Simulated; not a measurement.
# MnBr2 monolayer: parallel and opposed starts

Does MnBr2 monolayer prefer parallel or opposed moments?

Calculated with an electronic-structure code; PBE with U = 3.2 eV on Mn d; plane-wave spin-polarised DFT, collinear, PAW, self-consistent single point; PAW set soft_1.

### Step 1. The structure

The cell holds 3 atoms: 1 Mn and 2 Br. Its edges and angles: a = 3.820 Å, b = 3.820 Å, c = 18.095 Å, α = 90.0°, β = 90.0°, γ = 120.0°. It derives from MnBr2. one layer cut from the bulk crystal, unrelaxed, 15 A of vacuum. Vacuum lies along c.

Coordinates:

```cif
data_structure
_symmetry_space_group_name_H-M 'P 1'
_symmetry_Int_Tables_number 1
_cell_length_a 3.8200
_cell_length_b 3.8200
_cell_length_c 18.0950
_cell_angle_alpha 90.000
_cell_angle_beta 90.000
_cell_angle_gamma 120.000
_cell_volume 228.67
loop_
_atom_site_label
_atom_site_type_symbol
_atom_site_fract_x
_atom_site_fract_y
_atom_site_fract_z
_atom_site_occupancy
Mn1 Mn 0.00000 0.00000 0.50000 1
Br2 Br 0.66667 0.33333 0.58552 1
Br3 Br 0.33333 0.66667 0.41448 1
```

### Step 2. Order 1, typed as ferro +

The first start has every moment pointing the same way.

input.yaml

```yaml
crystal:
  lattice:
    - [3.82, 0.0, 0.0]
    - [-1.91, 3.308217, 0.0]
    - [0.0, 0.0, 18.095]
  atoms:
    - { symbol: Mn, position: [0.0, 0.0, 0.5], spin: 4.5 }
    - { symbol: Br, position: [0.666667, 0.333333, 0.585521] }
    - { symbol: Br, position: [0.333333, 0.666667, 0.414479] }
magnetization:
  spin_polarized: true
kpoints:
  mp_grid: { grid: [10, 10, 1] }
hamiltonian:
  xc: pbe
  hubbard: { sites: [{ species: Mn, l: d, u_eff: 3.2 }] }
  pseudopotentials: { kind: paw, paw: { folder: soft_1 } }
scf:
  occupations: { method: fermi_dirac, width: 0.05 }
checkpoint:
  write: ground.run
  compress: false
  write_wavefunctions: false
  write_every: 100000
```

On the command line:

```sh
dft run input.yaml --threads 4 --pin off --max-ram 8192MiB --backend cpu --events-out ev --progress --plain --runs-dir out
```

Numbers of over 12 decimals in the logs are rounded to 6 here.

What it wrote:

```text
Warning: the atoms were moved onto the symmetric positions of the space group found under crystal.symmetry.tolerance 1.0e-5 (fractional; no operation is sought that the atoms, as they stand in a round, miss by more than twice it, and no atom is moved by as much as it), and the run uses the moved positions. Before a round's move an operation carried an atom to 3.82e-6 Å from where it should land, the largest such dist [...]
Mn: projections on atomic orbitals take those of the free atom [Ne] 3s2 3p6 3d5 4s2, of charge +0.00 (hamiltonian.pseudopotentials.projection_atoms); the dataset's partial waves leave at most 9.1e-7 of an orbital's norm unspanned inside its sphere
Br: projections on atomic orbitals take those of the free atom [Ar 3d10] 4s2 4p5, of charge +0.00 (hamiltonian.pseudopotentials.projection_atoms); the dataset's partial waves leave at most 2.2e-6 of an orbital's norm unspanned inside its sphere
Engine: dft, aarch64-unknown-linux-gnu
Pseudopotentials: kind: paw
Pseudopotential: Mn, paw, valence charge 15, recommended cutoff 420 eV (normal), soft_1/Mn.paw
Pseudopotential: Br, paw, valence charge 7, recommended cutoff 420 eV (normal), soft_1/Br.paw
Functional definition: PBE
  parameter kappa = 0.804
  parameter beta = 0.066725
  exchange = pbe_x(kappa = kappa, mu = beta*pi^2/3)
  correlation = pbe_c(beta = beta)
Crystal: 3 atoms, lattice volume = 228.674 Å³
Basis set: ecut = 420 eV, 4429 PW (Γ)
Bands: 21, of which v1, the nominal top of the filled ones, is band 15 counted from 1 (14 counted from 0)
Symmetry: 12 space group operations
Space group: P-3m1 (ITA 164), of the structure as read, at distance tolerance 6.1e-5 Å
Magnetic group: BNS 164.85 (UNI 1315), of the structure as read, at distance tolerance 6.1e-5 Å
k-points: 14 of 100
Non-local potential: Mn, projectors of the file, l = 0: 3, l = 1: 2, l = 2: 3, l = 3: 1
Non-local potential: Br, projectors of the file, l = 0: 2, l = 1: 2, l = 2: 2
PAW form: soft (Blöchl's): semilocal exchange-correlation on the pseudo side does not see the compensation charge
PAW one-centre angular grid: Mn, 590 points (default); XC on 64 Gauss nodes
PAW one-centre angular grid: Br, 110 points (default); XC on 64 Gauss nodes
Initial density: superposition of atomic densities (neutral atoms: chi_scale 0, normalization atom)
Starting moments: Σ|m| = 4.5 μB on 1 of 3 sites
Initial wavefunctions: pseudopotential atomic-orbital guess
Functional: x = pbe(κ = 0.804, μ = 0.219515), c = pbe(β = 0.066725)
iter 1 solved again at ethr=1.94e-3 eV; its pass at ethr=3.10e-3 eV (dr2=5.63e-1 eV) is discarded
SCF iter   1: F=—  HF=-9466.719591 eV  |F-HF|=—  |Δ(HF+E_count)|=         —  Δρ=1.63e-2 (↑1.63e-2 ↓1.08e-2)  dr2=5.53e-1  dr2_m=2.38e-1  M=5.000 μB ∫|m|=5.001 μB  β_m=1.00  ethr=1.94e-3  ⟨swp⟩=1.0  Hψ=4338  notcnv=0
preconditioner: auto → Resta (q_TF=auto, 1.934 Å⁻¹)  ε∞=2.2  [insulator: Δε(μ)=2.744 eV  Ē_g=10.368 eV  σ=0.050 eV  W_gap=1.00  n_scr=28 (ndim 8)  ℏωp=11.3 eV  f_vac=0.632  D(μ)=0.00/eV (n_scr^D=0)  ε∞_Penn≈2.2  vacuum switching on, ρ_ref=7.8e-3 e/Å³]
spin=Collinear: Resta preconditioning applied to the charge; magnetization (m = ρ↑ − ρ↓) channel mixes plain (no charge-response kernel on spin).
SCF iter   2: F=—  HF=-9466.852621 eV  |F-HF|=—  |Δ(HF+E_count)|=   1.33e-1  Δρ=5.14e-3 (↑5.02e-3 ↓5.14e-3)  dr2=2.00e-1  dr2_m=1.09e-3  M=5.000 μB ∫|m|=5.001 μB  β_m=1.00  ethr=1.91e-3  ⟨swp⟩=2.3  Hψ=1035  notcnv=0
SCF iter   3: F=—  HF=-9466.969397 eV  |F-HF|=—  |Δ(HF+E_count)|=   1.17e-1  Δρ=1.77e-3 (↑1.42e-3 ↓1.77e-3)  dr2=1.35e-2  dr2_m=4.70e-4  M=5.000 μB ∫|m|=5.001 μB  β_m=1.00  ethr=6.89e-4  ⟨swp⟩=2.1  Hψ=1010  notcnv=0
SCF iter   4: F=—  HF=-9467.039608 eV  |F-HF|=—  |Δ(HF+E_count)|=   7.02e-2  Δρ=8.98e-4 (↑8.98e-4 ↓8.89e-4)  dr2=4.34e-3  dr2_m=3.40e-5  M=5.000 μB ∫|m|=5.001 μB  β_m=1.00  ethr=4.66e-5  ⟨swp⟩=2.6  Hψ=978  notcnv=0
SCF iter   5: F=—  HF=-9467.069191 eV  |F-HF|=—  |Δ(HF+E_count)|=   2.96e-2  Δρ=2.11e-4 (↑2.11e-4 ↓1.48e-4)  dr2=2.46e-4  dr2_m=1.23e-5  M=5.000 μB ∫|m|=5.001 μB  β_m=1.00  ethr=1.49e-5  ⟨swp⟩=2.2  Hψ=1107  notcnv=0
SCF iter   6: F=—  HF=-9467.082836 eV  |F-HF|=—  |Δ(HF+E_count)|=   1.36e-2  Δρ=9.41e-5 (↑9.41e-5 ↓5.33e-5)  dr2=1.85e-5  dr2_m=5.60e-6  M=5.000 μB ∫|m|=5.001 μB  β_m=1.00  ethr=8.48e-7  ⟨swp⟩=2.0  Hψ=994  notcnv=0
SCF iter   7: F=—  HF=-9467.089909 eV  |F-HF|=—  |Δ(HF+E_count)|=   7.07e-3  Δρ=5.15e-5 (↑5.15e-5 ↓3.47e-5)  dr2=5.55e-6  dr2_m=2.05e-6  M=5.000 μB ∫|m|=5.001 μB  β_m=0.30  ethr=6.38e-8  ⟨swp⟩=2.0  Hψ=1002  notcnv=0
Mixer restart at iter 7: flushing history
spin-set hold released at iteration 7 (site moments contracting): the magnetisation degrees of freedom join the quasi-Newton model from the next iteration; the mixer history was flushed
SCF iter   8: F=—  HF=-9467.093289 eV  |F-HF|=—  |Δ(HF+E_count)|=   3.38e-3  Δρ=5.04e-5 (↑5.04e-5 ↓4.49e-5)  dr2=4.36e-6  dr2_m=3.66e-6  M=5.000 μB ∫|m|=5.001 μB  β_m=0.65  ethr=1.91e-8  ⟨swp⟩=2.1  Hψ=937  notcnv=0
SCF iter   9: F=—  HF=-9467.096599 eV  |F-HF|=—  |Δ(HF+E_count)|=   3.31e-3  Δρ=4.48e-5 (↑4.48e-5 ↓2.24e-5)  dr2=1.16e-6  dr2_m=2.29e-6  M=5.000 μB ∫|m|=5.001 μB  β_m=0.79  ethr=1.50e-8  ⟨swp⟩=3.0  Hψ=1022  notcnv=0
SCF iter  10: F=—  HF=-9467.096600 eV  |F-HF|=—  |Δ(HF+E_count)|=   7.98e-7  Δρ=1.86e-5 (↑1.35e-5 ↓1.86e-5)  dr2=2.13e-6  dr2_m=6.85e-8  M=5.000 μB ∫|m|=5.001 μB  β_m=0.71  ethr=4.00e-9  ⟨swp⟩=2.0  Hψ=994  notcnv=0
SCF iter  11: F=—  HF=-9467.096599 eV  |F-HF|=—  |Δ(HF+E_count)|=   5.14e-7  Δρ=1.19e-5 (↑1.19e-5 ↓2.51e-6)  dr2=2.68e-7  dr2_m=9.05e-8  M=5.000 μB ∫|m|=5.001 μB  β_m=0.70  ethr=4.00e-9  ⟨swp⟩=2.0  Hψ=993  notcnv=0
SCF iter  12: F=-9467.096599 eV  HF=-9467.096599 eV  |F-HF|=3.80e-8  |Δ(HF+E_count)|=   5.71e-8  Δρ=4.47e-6 (↑4.47e-6 ↓7.99e-7)  dr2=3.47e-8  dr2_m=1.20e-8  M=5.000 μB ∫|m|=5.001 μB  ethr=3.45e-10  ⟨swp⟩=2.0  Hψ=1106  notcnv=0
SCF 1 converged in 12 iterations: F = -9467.096599 eV  dr2 = 3.47e-8
  greatest PAW one-centre occupation: 1.000 electrons in one spin orbital (limit 2), on the Mn atom at site 0 (counted from 0), in its partial waves of l = 1
SCF converged after 12 iterations
Magnetization: 5.0000 μB (17.0000 up, 12.0000 down)
Absolute magnetization: 5.0007 μB (∫|ρ↑−ρ↓|, with the PAW one-centre terms)
Spin contamination: 0.0088 ħ² per cell (⟨S²⟩ above its minimum at these occupations)
Per-site moments (μB) at R_I (Å): [(4.533259, 1.111372), (0.065958, 1.111372), (0.065958, 1.111372)]
Free energy (F): -9467.096599 eV
Harris-Foulkes:  -9467.096599 eV  (|F-HF|=3.80e-8)
Internal energy: -9467.096599 eV  (E = F + TS)
E sigma→0 (E₀):  -9467.096599 eV
Fermi energy:    -1.125164 eV
--- Per-component energies (eV) ---
  E_band       = -619.862429
  E_kinetic    = 574.402203
  E_local      = -14014.344208  (includes V_loc(G=0)·N_el)
  E_nonlocal   = 571.776327
  E_hartree    = 6488.523189
  E_xc         = -499.578404
  E_vxc        = -352.665842  (∫ρ·V_xc dr)
  E_hubbard    = 0.423235  (on-site DFT+U / exact-exchange correction)
  E_vhub       = -7.585804  (the Hubbard potential's part of the band-sum identity)
  E_paw        = -5960.621241  (= ΣΔE_a)
  E_vpaw       = -368.507464  (= ΣTr[D̂ρ^β])
  E_aug_tail   = 0.000101  (compensation charges beyond the density's cutoff)
  E_ewald      = 3372.322199
  E_smearing   = -0.000000  (= −TS)
  E_closure    = 0.000000  (closes the sum)
  Σ components = -9467.096599   (vs F -9467.096599, Δ=0.00e0)
Occupation matrices written to <dir>
```

It took 2.3 s on 4 threads of Arm Neoverse V2, shared host; peak memory 0.55 GiB; 7.9 s of CPU time.

Site moment by atom:

| atom | site moment (μB) |
| --- | --- |
| Mn1 | 4.53 |
| Br2 | 0.07 |
| Br3 | 0.07 |

The run ends ferromagnetic, with moments up to 4.53 μB.

### Step 3. Start 2: antiferro q=(0,1/2,0) +−

Wavevectors q are in fractions of the reciprocal vectors of the first cell as typed.

Now an order with opposed moments, at the same cutoff and smearing.

The shells start from the occupation matrices of the lowest run so far, in the hope that the orders share one orbital state.

The cell is doubled to 6 atoms to hold this order.

input.yaml

```yaml
crystal:
  lattice:
    - [3.82, 0.0, 0.0]
    - [-3.82, 6.616434, 0.0]
    - [0.0, 0.0, 18.095]
  atoms:
    - { symbol: Mn, position: [0.0, 0.0, 0.5], spin: 4.5 }
    - { symbol: Mn, position: [0.0, 0.5, 0.5], spin: -4.5 }
    - { symbol: Br, position: [0.666667, 0.1666665, 0.585521] }
    - { symbol: Br, position: [0.666667, 0.6666665, 0.585521] }
    - { symbol: Br, position: [0.333333, 0.3333335, 0.414479] }
    - { symbol: Br, position: [0.333333, 0.8333335, 0.414479] }
magnetization:
  spin_polarized: true
kpoints:
  mp_grid: { grid: [10, 5, 1] }
hamiltonian:
  xc: pbe
  hubbard:
    occupation_matrices:
      a0_more:
        matrix:
          - [0.998, 0.0, 0.0, 0.0, 0.0]
          - [0.0, 0.9976, 0.0, 0.0, 0.0003]
          - [0.0, 0.0, 0.9976, 0.0003, 0.0]
          - [0.0, 0.0, 0.0003, 0.9978, 0.0]
          - [0.0, 0.0003, 0.0, 0.0, 0.9978]
      a0_less:
        matrix:
          - [0.0208, 0.0, 0.0, 0.0, 0.0]
          - [0.0, 0.0778, 0.0, 0.0, -0.041]
          - [0.0, 0.0, 0.0778, -0.041, 0.0]
          - [0.0, 0.0, -0.041, 0.0516, 0.0]
          - [0.0, -0.041, 0.0, 0.0, 0.0516]
    sites:
      - { site: 0, l: d, u_eff: 3.2, starting_ns: [{ spin: up, occupation_matrix: a0_more }, { spin: down, occupation_matrix: a0_less }] }
      - { site: 1, l: d, u_eff: 3.2, starting_ns: [{ spin: up, occupation_matrix: a0_less }, { spin: down, occupation_matrix: a0_more }] }
  pseudopotentials: { kind: paw, paw: { folder: soft_1 } }
scf:
  occupations: { method: fermi_dirac, width: 0.05 }
  lower_state_search: "off"
checkpoint:
  write: ground.run
  compress: false
  write_wavefunctions: false
  write_every: 100000
```

What it wrote:

```text
[...]
Crystal: 6 atoms, lattice volume = 457.347 Å³
Basis set: ecut = 420 eV, 8903 PW (Γ)
Bands: 41, of which v1, the nominal top of the filled ones, is band 29 counted from 1 (28 counted from 0)
Symmetry: 4 space group operations
[...]
k-points: 18 of 50
[...]
Starting moments: Σ|m| = 9 μB on 2 of 6 sites
Starting magnetic order: antiferromagnet; a translation exchanges its spin sublattices: spin-degenerate at every k-point
[...]
SCF iter  14: F=-18934.199490 eV  HF=-18934.199490 eV  |F-HF|=2.71e-8  |Δ(HF+E_count)|=   6.82e-9  Δρ=1.09e-6 (↑1.09e-6 ↓1.09e-6)  dr2=2.59e-8  dr2_m=3.96e-10  M=0.000 μB ∫|m|=9.756 μB  ethr=6.31e-12  ⟨swp⟩=1.0  Hψ=1994  notcnv=0
SCF 1 converged in 14 iterations: F = -18934.199490 eV  dr2 = 2.59e-8
[...]
SCF converged after 14 iterations
an eigenvalue changed by more than its tolerance at an iteration that met the thresholds in force, so the SCF went on 2 times, its first undamped step at iteration 13: the last check found none over its tolerance
Magnetization: 0.0000 μB (29.0000 up, 29.0000 down)
Absolute magnetization: 9.7556 μB (∫|ρ↑−ρ↓|, with the PAW one-centre terms)
[...]
Per-site moments (μB) at R_I (Å): [(4.523891, 1.111371), (-4.523891, 1.111371), (0.020659, 1.111371), (-0.020659, 1.111371), (-0.020659, 1.111371), (0.020659, 1.111371)]
Free energy (F): -18934.199490 eV
[...]
Internal energy: -18934.199490 eV  (E = F + TS)
E sigma→0 (E₀):  -18934.199490 eV
Fermi energy:    -1.082655 eV
[...]
--- Specified on-site occupations, and those of the state reported ---
  electrons in the specified blocks: 10.5368 specified, 10.5441 found
  site 0 (l=d) ↓: largest change of an orbital's occupation 0.0026; electrons 0.2796 specified, 0.2826 found; spectral distance 0.0019
  site 1 (l=d) ↑: largest change of an orbital's occupation 0.0026; electrons 0.2796 specified, 0.2826 found; spectral distance 0.0019
[...]
Occupation matrices written to <dir>
```

Elapsed: 8.7 s, on 4 threads; peak memory 1.2 GiB; 33 s of CPU time.

Site moment by atom:

```csv
atom,site moment (μB)
Mn1,4.52
Mn2,-4.52
Br3,0.02
Br4,-0.02
Br5,-0.02
Br6,0.02
```

The run ends antiferromagnetic, with moments up to 4.52 μB, 1.05 meV an atom below the first run in free energy.

### Step 4. Run 3 (ferro +)

A self-consistent run from these starting moments shows which magnetic state they lead to.

An open shell under U can end in several orbital states, so this order is run again from the occupation matrices of the lowest run so far.

input.yaml

```yaml
crystal:
  lattice:
    - [3.82, 0.0, 0.0]
    - [-1.91, 3.308217, 0.0]
    - [0.0, 0.0, 18.095]
  atoms:
    - { symbol: Mn, position: [0.0, 0.0, 0.5], spin: 4.5 }
    - { symbol: Br, position: [0.666667, 0.333333, 0.585521] }
    - { symbol: Br, position: [0.333333, 0.666667, 0.414479] }
magnetization:
  spin_polarized: true
kpoints:
  mp_grid: { grid: [10, 10, 1] }
hamiltonian:
  xc: pbe
  hubbard:
    occupation_matrices:
      a0_more:
        matrix:
          - [0.998, 0.0, -0.0001, 0.0001, 0.0]
          - [0.0, 0.9971, 0.0, 0.0, 0.0003]
          - [-0.0001, 0.0, 0.9974, 0.0003, 0.0]
          - [0.0001, 0.0, 0.0003, 0.9978, 0.0]
          - [0.0, 0.0003, 0.0, 0.0, 0.9979]
      a0_less:
        matrix:
          - [0.0218, 0.0, 0.0007, 0.0, 0.0]
          - [0.0, 0.0803, 0.0, 0.0, -0.0407]
          - [0.0007, 0.0, 0.0781, -0.0405, 0.0]
          - [0.0, 0.0, -0.0405, 0.0512, 0.0]
          - [0.0, -0.0407, 0.0, 0.0, 0.0513]
    sites:
      - { site: 0, l: d, u_eff: 3.2, starting_ns: [{ spin: up, occupation_matrix: a0_more }, { spin: down, occupation_matrix: a0_less }] }
  pseudopotentials: { kind: paw, paw: { folder: soft_1 } }
scf:
  occupations: { method: fermi_dirac, width: 0.05 }
  lower_state_search: "off"
checkpoint:
  write: ground.run
  compress: false
  write_wavefunctions: false
  write_every: 100000
```

What it wrote:

```text
[...]
Per-site moments (μB) at R_I (Å): [(4.533251, 1.111372), (0.065961, 1.111372), (0.065961, 1.111372)]
Free energy (F): -9467.096599 eV
[...]
Internal energy: -9467.096599 eV  (E = F + TS)
E sigma→0 (E₀):  -9467.096599 eV
Fermi energy:    -1.125138 eV
[...]
--- Specified on-site occupations, and those of the state reported ---
  electrons in the specified blocks: 5.2709 specified, 5.2702 found
[...]
Occupation matrices written to <dir>
[key lines of the parts left out:]
SCF converged after 12 iterations
Magnetization: 5.0000 μB (17.0000 up, 12.0000 down)
```

The job ended after 4.5 s (4 threads; peak memory 0.64 GiB; 17 s of CPU time).

Site moment by atom:

```
atom  site moment (μB)
 Mn1              4.53
 Br2              0.07
 Br3              0.07
```

The run ends ferromagnetic, with moments up to 4.53 μB.

It ends on the same state as the earlier run of this order.

### Step 5. The states side by side

Lowest of the starts tried; no proof of the ground state. Ranking, by row:

```csv
typed order,final state,order kept,energy over the lowest (meV an atom),energy (meV a magnetic atom),largest moment (μB),net moment (μB a cell),atoms
"antiferro q=(0,1/2,0) +-",antiferromagnetic,yes,0,0,4.524,0,6
ferro +,ferromagnetic,yes,1.049,3.146,4.533,5,3
```

### Step 6. Outcome

```
lowest state found                : antiferromagnetic (typed antiferro q=(0,1/2,0) +−)
largest site moment in that state : 4.52 μB
net moment a cell in that state   : 0 μB
next state                        : ferromagnetic, 3.15 meV a magnetic atom higher
```

**Reading.** Of the runs that finished, the antiferromagnetic state from the start «antiferro q=(0,1/2,0) +−» lies lowest, with moments up to 4.52 μB, 3.1 meV a magnetic atom below the next, a ferromagnetic state. The moments on Mn change by no more than 1 % between the orders, so they keep their size. A coupling run on the lowest state with moments reads a negative rotation (-2.5 meV a cell at q = (0.36, -0.43, 0.00) of its cell, a point of a coarse mesh), so another order, collinear or not, may lie lower; for orders in the ranking the self-consistent energies outweigh this reading.

**Limits.** Only 2 distinct collinear end states were compared; further patterns, canted and longer-period orders are not in the ranking. The program's own search for lower states was off in the run that this rests on.

[Logs and program files are shortened in this print: banners, set-up blocks, solver, clock and traceback lines can be left out without a mark of their own.]

[Logs are printed without paths, hosts, clocks, repeated set-up lines and the standing remarks that a program may print on its own settings, such as how far it seeks lower states.]

[Hosts, paths, dates, database ids (printed as entryN), source tags and the programs' standing remarks are cut or masked in the printed files.]

[Where a cell is said to come from a database of computed structures, the database is the Materials Project.]
